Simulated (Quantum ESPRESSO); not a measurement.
**MgH2 (invented, CdI2 type): deformation potentials from strained cells**

Aim: how do the band edges of MgH2 (invented, CdI2 type) move and split under small strains? The cell was relaxed beforehand at this level; its volume lies 23.4 % under that of the starting entry.

Calculated with Quantum ESPRESSO 7.5; DFT LDA, scalar-relativistic, plane waves, GBRV ultrasoft pseudopotentials.

Most raw output is cut from this account.

### Step 1. The structure

Symmetry: P-3m1, No. 164, trigonal system. Conventional cell: a = 2.967 Å, b = 2.967 Å, c = 4.184 Å, α = 90.00°, β = 90.00°, γ = 120.00°. Mg has 6 H at 1.95 Å nearest. Nearest to H lie 3 Mg at 1.95 Å. Farther neighbours are not listed.

### Step 2. Ground state

The self-consistent density of the unstrained cell, on which its band runs build.

scf.in

```
&CONTROL
  calculation = 'scf'
  prefix      = 'x'
  outdir      = './tmp'
  pseudo_dir  = './pseudo'
  tprnfor     = .true.
  tstress     = .true.
/
&SYSTEM
  ibrav       = 0
  nat         = 3
  ntyp        = 2
  ecutwfc     = 45.0
  ecutrho     = 270.0
  occupations = 'fixed'
  nbnd        = 8
/
&ELECTRONS
  conv_thr         = 1.0d-12
  mixing_beta      = 0.7
  electron_maxstep = 100
/
ATOMIC_SPECIES
 Mg     24.3050  Mg.upf
 H       1.0080  H.upf
CELL_PARAMETERS angstrom
     2.967122932    0.000000000    0.000000000
    -1.483561466    2.569603835    0.000000000
     0.000000000    0.000000000    4.183560042
ATOMIC_POSITIONS crystal
 Mg     0.000000000   0.000000000   0.000000000
 H      0.333333333   0.666666667   0.223590574
 H      0.666666667   0.333333333   0.776409426
K_POINTS automatic
 9 9 4 0 0 0
```

On the command line:

```
$ OMP_NUM_THREADS=1 mpirun -n 4 pw.x -nk 4 -in scf.in > scf.out
```

It took 2.3 s on 4 MPI ranks of Arm Neoverse V1, shared host; peak memory 0.08 GiB.

A gap read on the k-mesh alone can miss the band edges.

This step gave:

```yaml
free_energy: -1733.2155 eV
energy_per_atom: -577.7385 eV
volume_per_atom: 10.63 Å³
pressure: -0.02 GPa
gap_on_the_ground_state_mesh: 3.653 eV
```

At this level the gap is 3.65 eV on the k-mesh of the self-consistent run, which can miss the band edges.

### Step 3. Effective masses

The curvature is taken from levels at small steps around each extremum, in 13 directions and at two step lengths.

bands.in

```
&CONTROL
  verbosity = 'high'
  calculation = 'bands'
  prefix      = 'x'
  outdir      = './tmp'
  pseudo_dir  = './pseudo'
/
&SYSTEM
  nbnd = 15
  ibrav       = 0
  nat         = 3
  ntyp        = 2
  ecutwfc     = 45.0
  ecutrho     = 270.0
  occupations = 'fixed'
/
&ELECTRONS
  diago_full_acc = .true.
  diago_thr_init = 1.0d-9
  conv_thr         = 1.0d-12
  mixing_beta      = 0.7
  electron_maxstep = 100
/
ATOMIC_SPECIES
 Mg     24.3050  Mg.upf
 H       1.0080  H.upf
CELL_PARAMETERS angstrom
     2.967122932    0.000000000    0.000000000
    -1.483561466    2.569603835    0.000000000
     0.000000000    0.000000000    4.183560042
ATOMIC_POSITIONS crystal
 Mg     0.000000000   0.000000000   0.000000000
 H      0.333333333   0.666666667   0.223590574
 H      0.666666667   0.333333333   0.776409426
K_POINTS crystal
 159
   0.000000000  0.446057312 -0.386753058 1
   0.018889291  0.436612667 -0.386753058 1
   0.000000000  0.462415918 -0.386753058 1
   0.000000000  0.446057312 -0.360119687 1
   0.013356746  0.450946221 -0.386753058 1
   0.013356746  0.427811658 -0.386753058 1
   0.013356746  0.439378939 -0.367920421 1
   0.013356746  0.439378939 -0.405585695 1
      [... 151 more points cut here ...]
```

On the command line:

```
$ OMP_NUM_THREADS=1 mpirun -n 4 pw.x -nk 4 -in bands.in > bands.out
```

Run time: 5 s. Hardware: 4 MPI ranks; peak memory 0.09 GiB.

Numbers from this step:

- gap: 3.488 eV
- least direct gap at the extrema: 4.523 eV

Principal masses from central differences at 0.008 and 0.03 1/Å; none where several bands meet, where no mass tensor could be fitted or where the gap at the point is too small for a parabola; 0.04 and 0.08 1/Å away from Γ, extrapolated to zero step, since the plane-wave count jumps with k. Band extrema:

```csv
band,point,k1,k2,k3,valleys in the zone,degeneracy,E - E_VBM (eV),direct gap there (eV),m1 (m_e),m2 (m_e),m3 (m_e),DOS mass of one valley (m_e),conductivity mass (m_e),non-parabolicity (1/eV)
conduction,"(0,0.45,-0.39)",0,0.4461,-0.3868,6,1,3.488,4.523,0.271,0.735,1.06,0.597,0.501,-
conduction,K,0.3333,0.3333,0,2,1,4.089,5.597,0.401,0.401,1.04,0.551,0.505,-
valence,Γ-K 0.55,0.1842,0.1849,0,6,1,0,6.527,0.588,0.868,3.41,1.2,0.954,-
```

The refined gap is 3.488 eV, 165 meV under the value on the ground-state mesh, which misses an extremum.

### Step 4. Ground state of the strained cell: uniform, +1 %

Uniform scaling of the cell gives the volume potentials and the stiffness against it.

The cell differs from the one that the last finished run ended in (a 2.967 → 2.997 Å, b 2.967 → 2.997 Å, c 4.184 → 4.225 Å).

relax.in

```
&CONTROL
  calculation   = 'relax'
  prefix        = 'x'
  outdir        = './tmp'
  pseudo_dir    = './pseudo'
  tprnfor       = .true.
  tstress       = .true.
  forc_conv_thr = 1.5d-04
  etot_conv_thr = 1.0d-06
  nstep         = 40
/
&SYSTEM
  ibrav       = 0
  nat         = 3
  ntyp        = 2
  ecutwfc     = 45.0
  ecutrho     = 270.0
  occupations = 'fixed'
  nbnd        = 8
/
&ELECTRONS
  conv_thr         = 1.0d-10
  mixing_beta      = 0.7
  electron_maxstep = 100
/
&IONS
/
ATOMIC_SPECIES
 Mg     24.3050  Mg.upf
 H       1.0080  H.upf
CELL_PARAMETERS angstrom
     2.996794161    0.000000000    0.000000000
    -1.498397081    2.595299873    0.000000000
     0.000000000    0.000000000    4.225395642
ATOMIC_POSITIONS crystal
 Mg     0.000000000   0.000000000   0.000000000
 H      0.333333333   0.666666667   0.223590574
 H      0.666666667   0.333333333   0.776409426
K_POINTS automatic
 6 6 4 0 0 0
```

On the command line:

```
$ OMP_NUM_THREADS=1 mpirun -n 4 pw.x -nk 4 -in relax.in > relax.out
```

It took 5.7 s on 4 MPI ranks; peak memory 0.15 GiB; 22 s of CPU time.

Step by step:

```csv
step,energy less that of the first step (eV),largest force (eV/Å)
1,0.0000,0.0728
2,-0.0002,0.0671
3,-0.0004,0.0607
4,-0.0007,0.0512
5,-0.0010,0.0369
6,-0.0013,0.0155
7,-0.0014,0.0000
8,-0.0014,0.0000
```

The atoms that moved most (Å):

```csv
atom,dx,dy,dz,length
H2,0.000,0.000,-0.019,0.019
H3,0.000,0.000,0.019,0.019
```

Final coordinates:

```
CELL_PARAMETERS angstrom
2.99679 0.00000 0.00000
-1.49840 2.59530 0.00000
0.00000 0.00000 4.22540
ATOMIC_POSITIONS crystal
Mg 0.00000 0.00000 0.00000
H 0.33333 0.66667 0.21912
H 0.66667 0.33333 0.78088
```

The relaxation ends 0.5 meV an atom lower, with a largest force of 1.5e-5 eV/Å.

### Step 5. Strained cell: uniform, +1 %

The levels at the band extrema in this cell.

bands.in

```
&CONTROL
  verbosity = 'high'
  calculation   = 'bands'
  prefix        = 'x'
  outdir        = './tmp'
  pseudo_dir    = './pseudo'
/
&SYSTEM
  nbnd = 12
  ibrav       = 0
  nat         = 3
  ntyp        = 2
  ecutwfc     = 45.0
  ecutrho     = 270.0
  occupations = 'fixed'
/
&ELECTRONS
  diago_full_acc = .true.
  diago_thr_init = 1.0d-9
  conv_thr         = 1.0d-10
  mixing_beta      = 0.7
  electron_maxstep = 100
/
ATOMIC_SPECIES
 Mg     24.3050  Mg.upf
 H       1.0080  H.upf
CELL_PARAMETERS angstrom
     2.996794161    0.000000000    0.000000000
    -1.498397081    2.595299873    0.000000000
     0.000000000    0.000000000    4.225395642
ATOMIC_POSITIONS crystal
 Mg     0.000000000   0.000000000   0.000000000
 H      0.333333333   0.666666667   0.219115895
 H      0.666666667   0.333333333   0.780884105
K_POINTS crystal
 10
  -0.446057312  0.446057312  0.386753058 1
   0.000000000 -0.446057312  0.386753058 1
  -0.446057312  0.000000000 -0.386753058 1
   0.333333333  0.333333333  0.000000000 1
  -0.369112946  0.184922843  0.000012664 1
  -0.184190103 -0.184922843  0.000012664 1
  -0.369112946  0.184190103 -0.000012664 1
  -0.184190103  0.369112946 -0.000012664 1
  -0.184922843 -0.184190103 -0.000012664 1
   0.184922843 -0.369112946 -0.000012664 1
```

On the command line:

```
$ OMP_NUM_THREADS=1 mpirun -n 4 pw.x -nk 4 -in bands.in > bands.out
```

Run time: 1.1 s. Hardware: 4 MPI ranks; peak memory 0.15 GiB.

From the highest filled level of the list; bands 1 to 6 are filled. Levels at the listed points:

```csv
k1,k2,k3,band 4 (eV),band 5 (eV),band 6 (eV),band 7 (eV),band 8 (eV),band 9 (eV)
-0.4461,0.4461,0.3868,-40.55,-2.598,-1.009,3.482,5.246,11.36
0,-0.4461,0.3868,-40.55,-2.598,-1.009,3.482,5.246,11.36
-0.4461,0,-0.3868,-40.55,-2.598,-1.009,3.482,5.246,11.36
0.3333,0.3333,0,-40.58,-1.498,-1.498,4.002,7.562,7.562
-0.3691,0.1849,0,-40.55,-4.657,0,6.454,6.468,8.171
-0.1842,-0.1849,0,-40.55,-4.657,0,6.454,6.468,8.171
-0.3691,0.1842,0,-40.55,-4.657,0,6.454,6.468,8.171
-0.1842,0.3691,0,-40.55,-4.657,0,6.454,6.468,8.171
-0.1849,-0.1842,0,-40.55,-4.657,0,6.454,6.468,8.171
0.1849,-0.3691,0,-40.55,-4.657,0,6.454,6.468,8.171
```

### Step 6. Ground state of the strained cell: uniform, -1 %

The same strain reversed: the difference of the two runs gives the linear term.

The cell differs from the one that the last finished run ended in (a 2.997 → 2.937 Å, b 2.997 → 2.937 Å, c 4.225 → 4.142 Å).

Changes to relax.in since step 4:

```diff
@@ -31,5 +31,5 @@
 CELL_PARAMETERS angstrom
-     2.996794161    0.000000000    0.000000000
-    -1.498397081    2.595299873    0.000000000
-     0.000000000    0.000000000    4.225395642
+     2.937451703    0.000000000    0.000000000
+    -1.468725851    2.543907797    0.000000000
+     0.000000000    0.000000000    4.141724442
 ATOMIC_POSITIONS crystal
```

On the command line:

```
$ OMP_NUM_THREADS=1 mpirun -n 4 pw.x -nk 4 -in relax.in > relax.out
```

Wall time 5.8 s (4 MPI ranks); peak memory 0.15 GiB; 23 s of CPU time.

Step by step:

```csv
step,energy less that of the first step (eV),largest force (eV/Å)
1,0.0000,0.0768
2,-0.0002,0.0702
3,-0.0005,0.0630
4,-0.0008,0.0522
5,-0.0011,0.0361
6,-0.0014,0.0118
7,-0.0014,0.0000
8,-0.0014,0.0000
```

The atoms that moved most (Å):

```csv
atom,dx,dy,dz,length
H3,0.000,0.000,-0.019,0.019
H2,0.000,0.000,0.019,0.019
```

The relaxed structure:

```xyz
3
Lattice="2.9375 0.0000 0.0000 -1.4687 2.5439 0.0000 0.0000 0.0000 4.1417" Properties=species:S:1:pos:R:3 pbc="T T T"
Mg    0.0000    0.0000    0.0000
H     0.0000    1.6959    0.9446
H     1.4687    0.8480    3.1971
```

From the first step to the last the energy fell by 0.001 eV, and the largest move was 0.019 Å (H3 and 1 other atom alike).

### Step 7. Strained cell: uniform, -1 %

Changes to bands.in since step 5:

```diff
@@ -27,9 +27,9 @@
 CELL_PARAMETERS angstrom
-     2.996794161    0.000000000    0.000000000
-    -1.498397081    2.595299873    0.000000000
-     0.000000000    0.000000000    4.225395642
+     2.937451703    0.000000000    0.000000000
+    -1.468725851    2.543907797    0.000000000
+     0.000000000    0.000000000    4.141724442
 ATOMIC_POSITIONS crystal
  Mg     0.000000000   0.000000000   0.000000000
- H      0.333333333   0.666666667   0.219115895
- H      0.666666667   0.333333333   0.780884105
+ H      0.333333333   0.666666667   0.228073129
+ H      0.666666667   0.333333333   0.771926871
 K_POINTS crystal
```

On the command line:

```
$ OMP_NUM_THREADS=1 mpirun -n 4 pw.x -nk 4 -in bands.in > bands.out
```

Run time: 1.1 s. Hardware: 4 MPI ranks; peak memory 0.15 GiB.

From the highest filled level of the list; bands 1 to 6 are filled. Levels at the listed points:

```csv
k1,k2,k3,band 4 (eV),band 5 (eV),band 6 (eV),band 7 (eV),band 8 (eV),band 9 (eV)
-0.4461,0.4461,0.3868,-40.46,-2.614,-1.066,3.491,5.26,11.82
0,-0.4461,0.3868,-40.46,-2.614,-1.066,3.491,5.26,11.82
-0.4461,0,-0.3868,-40.46,-2.614,-1.066,3.491,5.26,11.82
0.3333,0.3333,0,-40.49,-1.522,-1.522,4.173,7.661,7.661
-0.3691,0.1849,0,-40.46,-4.819,0,6.598,6.642,8.331
-0.1842,-0.1849,0,-40.46,-4.819,0,6.598,6.642,8.331
-0.3691,0.1842,0,-40.46,-4.819,0,6.598,6.642,8.331
-0.1842,0.3691,0,-40.46,-4.819,0,6.598,6.642,8.331
-0.1849,-0.1842,0,-40.46,-4.819,0,6.598,6.642,8.331
0.1849,-0.3691,0,-40.46,-4.819,0,6.598,6.642,8.331
```

### Step 8. Ground state of the strained cell: along x, +1 %

A stretch along x gives the potentials and stresses for that axis.

The cell differs from the one that the last finished run ended in (a 2.937 → 2.997 Å, b 2.937 → 2.975 Å, c 4.142 → 4.184 Å, γ 120.0 → 120.2°).

Changes to relax.in since step 6:

```diff
@@ -31,5 +31,5 @@
 CELL_PARAMETERS angstrom
-     2.937451703    0.000000000    0.000000000
-    -1.468725851    2.543907797    0.000000000
-     0.000000000    0.000000000    4.141724442
+     2.996794161    0.000000000    0.000000000
+    -1.498397081    2.569603835    0.000000000
+     0.000000000    0.000000000    4.183560042
 ATOMIC_POSITIONS crystal
```

On the command line:

```
$ OMP_NUM_THREADS=1 mpirun -n 4 pw.x -nk 4 -in relax.in > relax.out
```

Run time: 7.6 s. Hardware: 4 MPI ranks; peak memory 0.15 GiB; 30 s of CPU time.

The steps of the relaxation:

```csv
step,energy less that of the first step (eV),largest force (eV/Å)
1,0.0000,0.0203
2,0.0000,0.0187
3,0.0000,0.0169
4,-0.0001,0.0142
5,-0.0001,0.0101
6,-0.0001,0.0040
7,-0.0001,0.0001
```

Final coordinates:

```
CELL_PARAMETERS angstrom
2.99679 0.00000 0.00000
-1.49840 2.56960 0.00000
0.00000 0.00000 4.18356
ATOMIC_POSITIONS crystal
Mg 0.00000 0.00000 0.00000
H 0.33346 0.66693 0.22236
H 0.66654 0.33307 0.77764
```

From the first step to the last the energy fell by 0.000 eV, and the largest move was 0.005 Å (H2 and 1 other atom alike).

### Step 9. Strained cell: along x, +1 %

Changes to bands.in since step 7:

```diff
@@ -27,9 +27,9 @@
 CELL_PARAMETERS angstrom
-     2.937451703    0.000000000    0.000000000
-    -1.468725851    2.543907797    0.000000000
-     0.000000000    0.000000000    4.141724442
+     2.996794161    0.000000000    0.000000000
+    -1.498397081    2.569603835    0.000000000
+     0.000000000    0.000000000    4.183560042
 ATOMIC_POSITIONS crystal
  Mg     0.000000000   0.000000000   0.000000000
- H      0.333333333   0.666666667   0.228073129
- H      0.666666667   0.333333333   0.771926871
+ H      0.333464246   0.666928493   0.222364186
+ H      0.666535754   0.333071507   0.777635814
 K_POINTS crystal
```

On the command line:

```
$ OMP_NUM_THREADS=1 mpirun -n 4 pw.x -nk 4 -in bands.in > bands.out
```

The job ended after 1.1 s (4 MPI ranks; peak memory 0.15 GiB; 4 s of CPU time).

From the highest filled level of the list; bands 1 to 6 are filled. Levels at the listed points:

```csv
k1,k2,k3,band 4 (eV),band 5 (eV),band 6 (eV),band 7 (eV),band 8 (eV),band 9 (eV)
-0.4461,0.4461,0.3868,-40.55,-2.638,-1.063,3.429,5.19,11.51
0,-0.4461,0.3868,-40.55,-2.584,-1.016,3.506,5.281,11.37
-0.4461,0,-0.3868,-40.55,-2.638,-1.063,3.429,5.19,11.51
0.3333,0.3333,0,-40.58,-1.555,-1.512,4.004,7.581,7.612
-0.3691,0.1849,0,-40.55,-4.752,-0.0157,6.465,6.485,8.186
-0.1842,-0.1849,0,-40.55,-4.722,0,6.45,6.541,8.21
-0.3691,0.1842,0,-40.55,-4.752,-0.0157,6.465,6.485,8.186
-0.1842,0.3691,0,-40.55,-4.722,0,6.45,6.541,8.21
-0.1849,-0.1842,0,-40.55,-4.722,-1.00e-4,6.442,6.549,8.21
0.1849,-0.3691,0,-40.55,-4.722,-1.00e-4,6.442,6.549,8.21
```

### Step 10. Ground state of the strained cell: along x, -1 %

The opposite sign, so that central differences cancel the even orders.

The cell differs from the one that the last finished run ended in (a 2.997 → 2.937 Å, b 2.975 → 2.960 Å, γ 120.2 → 119.8°).

Changes to relax.in since step 8:

```diff
@@ -31,4 +31,4 @@
 CELL_PARAMETERS angstrom
-     2.996794161    0.000000000    0.000000000
-    -1.498397081    2.569603835    0.000000000
+     2.937451703    0.000000000    0.000000000
+    -1.468725851    2.569603835    0.000000000
      0.000000000    0.000000000    4.183560042
```

On the command line:

```
$ OMP_NUM_THREADS=1 mpirun -n 4 pw.x -nk 4 -in relax.in > relax.out
```

Wall time 8.1 s (4 MPI ranks); peak memory 0.15 GiB.

Relaxation path:

```csv
step,energy less that of the first step (eV),largest force (eV/Å)
1,0.0000,0.0206
2,0.0000,0.0189
3,0.0000,0.0170
4,-0.0001,0.0141
5,-0.0001,0.0098
6,-0.0001,0.0034
7,-0.0001,0.0004
```

The relaxed structure:

```
Mg H
1.0
     2.93745    0.00000    0.00000
    -1.46873    2.56960    0.00000
     0.00000    0.00000    4.18356
Mg H
1 2
Direct
  0.00000 0.00000 0.00000
  0.33316 0.66631 0.22478
  0.66684 0.33369 0.77522
```

First to last step the energy falls by 0.000 eV; the largest move, 0.005 Å, is that of H3 and 1 other atom alike.

### Step 11. Strained cell: along x, -1 %

Changes to bands.in since step 9:

```diff
@@ -27,4 +27,4 @@
 CELL_PARAMETERS angstrom
-     2.996794161    0.000000000    0.000000000
-    -1.498397081    2.569603835    0.000000000
+     2.937451703    0.000000000    0.000000000
+    -1.468725851    2.569603835    0.000000000
      0.000000000    0.000000000    4.183560042
@@ -32,4 +32,4 @@
  Mg     0.000000000   0.000000000   0.000000000
- H      0.333464246   0.666928493   0.222364186
- H      0.666535754   0.333071507   0.777635814
+ H      0.333155463   0.666310927   0.224775604
+ H      0.666844537   0.333689073   0.775224396
 K_POINTS crystal
```

On the command line:

```
$ OMP_NUM_THREADS=1 mpirun -n 4 pw.x -nk 4 -in bands.in > bands.out
```

Elapsed: 1.1 s, on 4 MPI ranks; peak memory 0.15 GiB; 4.1 s of CPU time.

From the highest filled level of the list; bands 1 to 6 are filled. Levels at the listed points:

```csv
k1,k2,k3,band 4 (eV),band 5 (eV),band 6 (eV),band 7 (eV),band 8 (eV),band 9 (eV)
-0.4461,0.4461,0.3868,-40.48,-2.587,-1.022,3.532,5.304,11.65
0,-0.4461,0.3868,-40.48,-2.643,-1.071,3.452,5.212,11.8
-0.4461,0,-0.3868,-40.48,-2.587,-1.022,3.532,5.304,11.65
0.3333,0.3333,0,-40.5,-1.522,-1.476,4.159,7.593,7.626
-0.3691,0.1849,0,-40.48,-4.734,0,6.575,6.614,8.301
-0.1842,-0.1849,0,-40.48,-4.765,-0.017,6.513,6.629,8.28
-0.3691,0.1842,0,-40.48,-4.734,0,6.575,6.614,8.301
-0.1842,0.3691,0,-40.48,-4.765,-0.017,6.513,6.629,8.28
-0.1849,-0.1842,0,-40.48,-4.765,-0.0169,6.521,6.622,8.279
0.1849,-0.3691,0,-40.48,-4.765,-0.0169,6.521,6.622,8.279
```

### Step 12. Ground state of the strained cell: along z, +1 %

A stretch along z gives the potentials and stresses for that axis.

The cell differs from the one that the last finished run ended in (a 2.937 → 2.967 Å, b 2.960 → 2.967 Å, c 4.184 → 4.225 Å, γ 119.8 → 120.0°).

Changes to relax.in since step 10:

```diff
@@ -31,5 +31,5 @@
 CELL_PARAMETERS angstrom
-     2.937451703    0.000000000    0.000000000
-    -1.468725851    2.569603835    0.000000000
-     0.000000000    0.000000000    4.183560042
+     2.967122932    0.000000000    0.000000000
+    -1.483561466    2.569603835    0.000000000
+     0.000000000    0.000000000    4.225395642
 ATOMIC_POSITIONS crystal
```

On the command line:

```
$ OMP_NUM_THREADS=1 mpirun -n 4 pw.x -nk 4 -in relax.in > relax.out
```

It took 5.5 s on 4 MPI ranks; peak memory 0.15 GiB.

### Step 13. Strained cell: along z, +1 %

Changes to bands.in since step 11:

```diff
@@ -27,9 +27,9 @@
 CELL_PARAMETERS angstrom
-     2.937451703    0.000000000    0.000000000
-    -1.468725851    2.569603835    0.000000000
-     0.000000000    0.000000000    4.183560042
+     2.967122932    0.000000000    0.000000000
+    -1.483561466    2.569603835    0.000000000
+     0.000000000    0.000000000    4.225395642
 ATOMIC_POSITIONS crystal
  Mg     0.000000000   0.000000000   0.000000000
- H      0.333155463   0.666310927   0.224775604
- H      0.666844537   0.333689073   0.775224396
+ H      0.333333333   0.666666667   0.221505851
+ H      0.666666667   0.333333333   0.778494149
 K_POINTS crystal
```

On the command line:

```
$ OMP_NUM_THREADS=1 mpirun -n 4 pw.x -nk 4 -in bands.in > bands.out
```

The job ended after 1.1 s (4 MPI ranks; peak memory 0.15 GiB).

From the highest filled level of the list; bands 1 to 6 are filled. Levels at the listed points:

```csv
k1,k2,k3,band 4 (eV),band 5 (eV),band 6 (eV),band 7 (eV),band 8 (eV),band 9 (eV)
-0.4461,0.4461,0.3868,-40.47,-2.578,-0.9921,3.539,5.306,11.6
0,-0.4461,0.3868,-40.47,-2.578,-0.9921,3.539,5.306,11.6
-0.4461,0,-0.3868,-40.47,-2.578,-0.9921,3.539,5.306,11.6
0.3333,0.3333,0,-40.5,-1.458,-1.458,4.164,7.582,7.582
-0.3691,0.1849,0,-40.47,-4.672,0,6.535,6.582,8.261
-0.1842,-0.1849,0,-40.47,-4.672,0,6.535,6.582,8.261
-0.3691,0.1842,0,-40.47,-4.672,0,6.535,6.582,8.261
-0.1842,0.3691,0,-40.47,-4.672,0,6.535,6.582,8.261
-0.1849,-0.1842,0,-40.47,-4.672,0,6.535,6.582,8.261
0.1849,-0.3691,0,-40.47,-4.672,0,6.535,6.582,8.261
```

(Part 1 of 2 ends here.)

[Launcher and loader lines and one remark on files are left out of these logs.]

[Logs are printed without paths, hosts, clocks, repeated set-up lines and the standing remarks that a program may print on its own settings, such as how far it seeks lower states.]

[Hosts, paths, dates, database ids (printed as entryN), source tags and the programs' standing remarks are cut or masked in the printed files.]
